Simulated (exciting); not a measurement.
# Be3N2: the Be K edge from the Bethe–Salpeter equation

Aim: the Be K absorption edge of Be3N2 with the electron–hole interaction treated explicitly, and what each term of the kernel does.

Program: exciting sodium. Level of theory: X-ray absorption, core-level Bethe-Salpeter equation, exchange and statically screened direct term, Tamm-Dancoff, all-electron LAPW+lo LDA. Results are calculated unless marked as measured.

**1. The starting structure**

It takes space group R3m (No. 160, trigonal). Conventional cell: a = 2.840 Å, b = 2.840 Å, c = 14.599 Å, α = 90.00°, β = 90.00°, γ = 120.00°. Nearest to N lie 6 Be at 1.78 to 1.84 Å. N has 5 Be at 1.65 to 1.68 Å nearest. Be has 4 N at 1.68 to 1.78 Å nearest. Nearest to Be lie 4 N at 1.66 to 1.84 Å. Nearest to Be lie 3 N at 1.65 Å. Farther neighbours and most contacts between anions are not listed.

As a file:

```xyz
5
Lattice="1.4198 0.8197 4.8662 -1.4198 0.8197 4.8662 0.0000 -1.6394 4.8662" Properties=species:S:1:pos:R:3 pbc="T T T"
N     0.0000    0.0000    4.2565
N     0.0000    0.0000   11.6181
Be    0.0000    0.0000   13.3022
Be    0.0000    0.0000    9.9607
Be    0.0000    0.0000    2.0584
```

Differences between curves are given as r.m.s. difference over r.m.s. height.

**2. Ground state**

The species files are the program's own, with muffin-tin radii set in the input.

Contents of input.xml:

```
<input>
  <title>Be3N2</title>
  <structure speciespath="." autormt="false" epslat="1.0e-5">
    <crystal>
      <basevect>2.6830427048 1.5490554279 9.1958148644</basevect>
      <basevect>-2.6830427048 1.5490554279 9.1958148644</basevect>
      <basevect>0.0000000000 -3.0981108557 9.1958148644</basevect>
    </crystal>
    <species speciesfile="N.xml" rmt="1.511">
      <atom coord="0.2915650900 0.2915650900 0.2915650900"/>
      <atom coord="0.7958373200 0.7958373200 0.7958373200"/>
    </species>
    <species speciesfile="Be.xml" rmt="1.511">
      <atom coord="0.9111932300 0.9111932300 0.9111932300"/>
      <atom coord="0.6823054400 0.6823054400 0.6823054400"/>
      <atom coord="0.1409989200 0.1409989200 0.1409989200"/>
    </species>
  </structure>
  <groundstate do="fromscratch" xctype="LDA_PW" ngridk="5 5 5" rgkmax="7" gmaxvr="14" nempty="8" swidth="0.001" maxscl="100" epsengy="1e-5"/>
</input>
```

Run with:

```bash
$ OMP_NUM_THREADS=1 mpirun -n 2 exciting
```

The program printed:

```text
EXCITING SODIUM started
********************************************************************************
* Ground-state run starting from atomic densities                              *
********************************************************************************
+ Starting initialization                                                      +
 Lattice vectors (cartesian) :
      2.6830427048      1.5490554279      9.1958148644
     -2.6830427048      1.5490554279      9.1958148644
      0.0000000000     -3.0981108557      9.1958148644
 Reciprocal lattice vectors (cartesian) :
      1.1709066904      0.6760232929      0.2277552488
     -1.1709066904      0.6760232929      0.2277552488
     -0.0000000000     -1.3520465858      0.2277552488
 Unit cell volume                           :     229.3168738437
 Brillouin zone volume                      :       1.0816919369
 Species :    1 (N)
     parameters loaded from                 :    N.xml
     name                                   :    nitrogen
     nuclear charge                         :      -7.00000000
     electronic charge                      :       7.00000000
     atomic mass                            :   25532.72506000
     muffin-tin radius                      :       1.51100000
     # of radial points in muffin-tin       :     250
     atomic positions (lattice) :
       1 :   0.00000000  0.00000000  0.00000000
       2 :   0.50427223  0.50427223  0.50427223
 Species :    2 (Be)
     parameters loaded from                 :    Be.xml
     name                                   :    beryllium
     nuclear charge                         :      -4.00000000
     electronic charge                      :       4.00000000
     atomic mass                            :   16428.20279000
     muffin-tin radius                      :       1.51100000
     # of radial points in muffin-tin       :     250
     atomic positions (lattice) :
       1 :   0.61962814  0.61962814  0.61962814
       2 :   0.39074035  0.39074035  0.39074035
       3 :   0.84943383  0.84943383  0.84943383
 Total number of atoms per unit cell        :       5
 Spin treatment                             :    spin-unpolarised
 Number of Bravais lattice symmetries       :      12
 Number of crystal symmetries               :       6
 k-point grid                               :       5    5    5
 Total number of k-points                   :      35
 k-point set is reduced with crystal symmetries
 R^MT_min * |G+k|_max (rgkmax)              :       7.00000000
 Species with R^MT_min                      :       1 (N)
 Maximum |G+k| for APW functions            :       4.63269358
 Maximum |G| for potential and density      :      14.00000000
 G-vector grid sizes                        :      45    45    45
 Total number of G-vectors                  :   10607
 Maximum angular momentum used for
     APW functions                          :       8
     computing H and O matrix elements      :       8
     potential and density                  :       8
     inner part of muffin-tin               :       2
 Total nuclear charge                       :     -26.00000000
 Total electronic charge                    :      26.00000000
 Total core charge                          :      10.00000000
 Total valence charge                       :      16.00000000
 Number of empty states                     :       8
 Total number of valence states             :      17
 Maximum Hamiltonian size                   :     405
 Maximum number of plane-waves              :     394
 Total number of local-orbitals             :      11
 Exchange-correlation type                  :       3
     Perdew-Wang, Phys. Rev. B 45, 13244 (1992)
 Smearing scheme                            :    Gaussian
 Smearing width                             :       0.00100000
 Using multisecant Broyden potential mixing
+ Ending initialization                                                        +
********************************************************************************
* Groundstate module started                                                   *
********************************************************************************
 Output level for this task is set to normal
+ Self-consistent loop started                                                 +
 Density and potential initialised from atomic data
+ SCF iteration number :    1                                                  +
 Total energy                               :      -157.04451641
 _______________________________________________________________
 Fermi energy                               :         0.25573274
 Kinetic energy                             :       149.79335429
 Coulomb energy                             :      -285.06386269
 Exchange energy                            :       -20.04661231
 Correlation energy                         :        -1.72739570
 DOS at Fermi energy (states/Ha/cell)       :         0.00000000
 Electron charges :
     core                                   :        10.00000000
     core leakage                           :         0.01720653
     valence                                :        16.00000000
     interstitial                           :         5.99640688
     charge in muffin-tin spheres :
                  atom     1     N          :         6.11613699
                  atom     2     N          :         6.43327375
                  atom     3    Be          :         2.49587591
                  atom     4    Be          :         2.42508864
                  atom     5    Be          :         2.53321783
     total charge in muffin-tins            :        20.00359312
     total charge                           :        26.00000000
 Estimated fundamental gap                  :         0.20486955
        valence-band maximum at    1      0.0000  0.0000  0.0000
     conduction-band minimum at   23      0.6000  0.6000  0.2000
[... further iterations ...]
| Convergence targets achieved. Performing final SCF iteration                 +
 Total energy                               :      -152.80702386
 _______________________________________________________________
 Fermi energy                               :         0.29539997
 Kinetic energy                             :       151.58271720
 Coulomb energy                             :      -283.04258412
 Exchange energy                            :       -19.63802056
 Correlation energy                         :        -1.70913637
 DOS at Fermi energy (states/Ha/cell)       :         0.00000000
 Electron charges :
     core                                   :        10.00000000
     core leakage                           :         0.01674582
     valence                                :        16.00000000
     interstitial                           :         6.66275163
     charge in muffin-tin spheres :
                  atom     1     N          :         5.74840550
                  atom     2     N          :         5.86432612
                  atom     3    Be          :         2.57470117
                  atom     4    Be          :         2.52469632
                  atom     5    Be          :         2.62511926
     total charge in muffin-tins            :        19.33724837
     total charge                           :        26.00000000
 Estimated fundamental gap                  :         0.12108450
        valence-band maximum at    1      0.0000  0.0000  0.0000
     conduction-band minimum at   23      0.6000  0.6000  0.2000
+ Self-consistent loop stopped                                                 +
 STATE.OUT is written
********************************************************************************
* Groundstate module stopped                                                   *
********************************************************************************
 Total time spent (seconds)                 :       115.99
| EXCITING SODIUM stopped                                                      =
```

The job ended after 1.9 min (2 MPI ranks of Arm Neoverse N1, shared host).

The mesh shows a gap of 3.29 eV. Core levels (Dirac, from the valence top):

```tsv
atom	level	energy (eV)
N	1s1/2	-371.7
Be	1s1/2	-97.1
```

**3. A richer basis for the empty states**

Each species file gets more local orbitals, built from u and its energy derivative at 0.15 Ha and u at 0.9 Ha.

input.xml is that of step 2.

Contents of SPECIES.xml, added lines:

```
<lo l="L">  <!-- L = 0, 1, 2 -->
  <wf matchingOrder="0" trialEnergy="0.1500" searchE="false"/>
  <wf matchingOrder="1" trialEnergy="0.1500" searchE="false"/>
  <wf matchingOrder="0" trialEnergy="0.9000" searchE="false"/>
</lo>
```

Run with:

```bash
$ OMP_NUM_THREADS=1 mpirun -n 2 exciting
```

The program printed:

```text
EXCITING SODIUM started
********************************************************************************
* Ground-state run starting from atomic densities                              *
********************************************************************************
+ Starting initialization                                                      +
[... lattice and species ...]
 Spin treatment                             :    spin-unpolarised
 Number of Bravais lattice symmetries       :      12
[...]
total charge in muffin-tins            :        22.54975802
     total charge                           :        26.00000000
+ Self-consistent loop stopped                                                 +
 STATE.OUT is written
********************************************************************************
* Groundstate module stopped                                                   *
********************************************************************************
 Total time spent (seconds)                 :       156.83
| EXCITING SODIUM stopped                                                      =
[key lines of the parts left out:]
Total energy                               :      -167.09557209
Fermi energy                               :        -0.04139948
```

The job ended after 2.6 min (2 MPI ranks).

Against the first ground state the total energy moves by -77762 meV an atom and the gap by -3.29 eV. That is too much for a mere gain of freedom: a spurious state has entered, so the shipped basis is kept.

[end of part 1 of 3]

[Banner, clock and machine lines of the logs are left out without a mark of their own.]

[Logs are printed without paths, hosts, clocks, repeated set-up lines and the standing remarks that a program may print on its own settings, such as how far it seeks lower states.]

[Hosts, paths, dates, database ids (printed as entryN), source tags and the programs' standing remarks are cut or masked in the printed files.]
